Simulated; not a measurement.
# 1T-ZnBr2 6 layers, AA: dipole of the cell against applied field, fitted and tested on a withheld row

System: 1T-ZnBr2 6 layers, AA, 12 Br and 6 Zn in the cell. Cell as run: a = 3.744, b = 3.744, c = 52.091 Å, angles 90.0, 90.0, 120.0°, 18 atoms. From the study “6-layer 1T-ZnBr2 (AA) in a perpendicular field”.

Method: plane-wave DFT, PBE-D3(BJ), built-in PAW; response to a field along the normal, atoms held. The program's warnings: xc potential rough in thin density. Semilocal functionals give gaps that are too small, and excitons are not included. Spin-orbit coupling is left out.

Computed values, one withheld:

```csv
applied field (V/Å),dipole of the cell (e·Å)
-0.1,-0.1843
0,0.0000
0.1,?
0.2,0.3686
0.3,0.5531
```

Q: Fit the rows given and predict the dipole of the cell at applied field = 0.1 V/Å.

**Law.** In a weak field the induced dipole is proportional to the field, so the points should lie on a straight line whose intercept is the permanent dipole. In symbols, p = c0 + c1 F, with dipole of the cell in e·Å.

**Fit.** Least squares on 4 rows: the means are 0.1 for F and 0.18435 for the value; the sums about the means are Sxx = 0.1 and Sxy = 0.18434. So c1 = Sxy/Sxx = 1.8434 and c0 = 0.18435 − c1 × 0.1 = 1.0000e-5.

```csv
applied field (V/Å),computed,fit,computed − fit
-0.1,-0.1843,-0.18433,0.00003
0,0.0000,0.00001,-0.00001
0.2,0.3686,0.36869,-0.00009
0.3,0.5531,0.55303,0.00007
```

The slope, 1.84 e Å²/V, is the response of the cell; times 14.40 eV Å it is a polarisability volume α of 26.5 Å³. Over the cell's area of 12.14 Å², 4πα/A = 27.5 Å, which in a slab model is d (1 − 1/ε).

**Prediction.** At applied field = 0.1 V/Å the law predicts 0.18435 e·Å. The computed value is 0.1843 e·Å, within one unit of its last digit of the prediction. The row lies between fitted rows, so this is an interpolation. The miss is of the size of the rounding of the printed values.

Measured cost of this study's runs, whether or not they are used above (PBE-D3(BJ), ZnBr2, 18 atoms, k-mesh 18×18×1, cutoff 420 eV), all on 4 threads of Arm Neoverse V1, shared host:

| run | runs | wall time |
| --- | --- | --- |
| SCF, bands and DOS | 1 | 3.5 min |
| SCF and bands | 4 | 3.6 to 3.7 min each |

[Logs are printed without paths, hosts, clocks, repeated set-up lines and the standing remarks that a program may print on its own settings, such as how far it seeks lower states.]

[Hosts, paths, dates, database ids (printed as entryN), source tags and the programs' standing remarks are cut or masked in the printed files.]

[Maps of the electrostatic potential energy from the program leave out the sawtooth potential of an applied field or a dipole correction, so their vacuum need not be flat; planar profiles and work functions include it.]
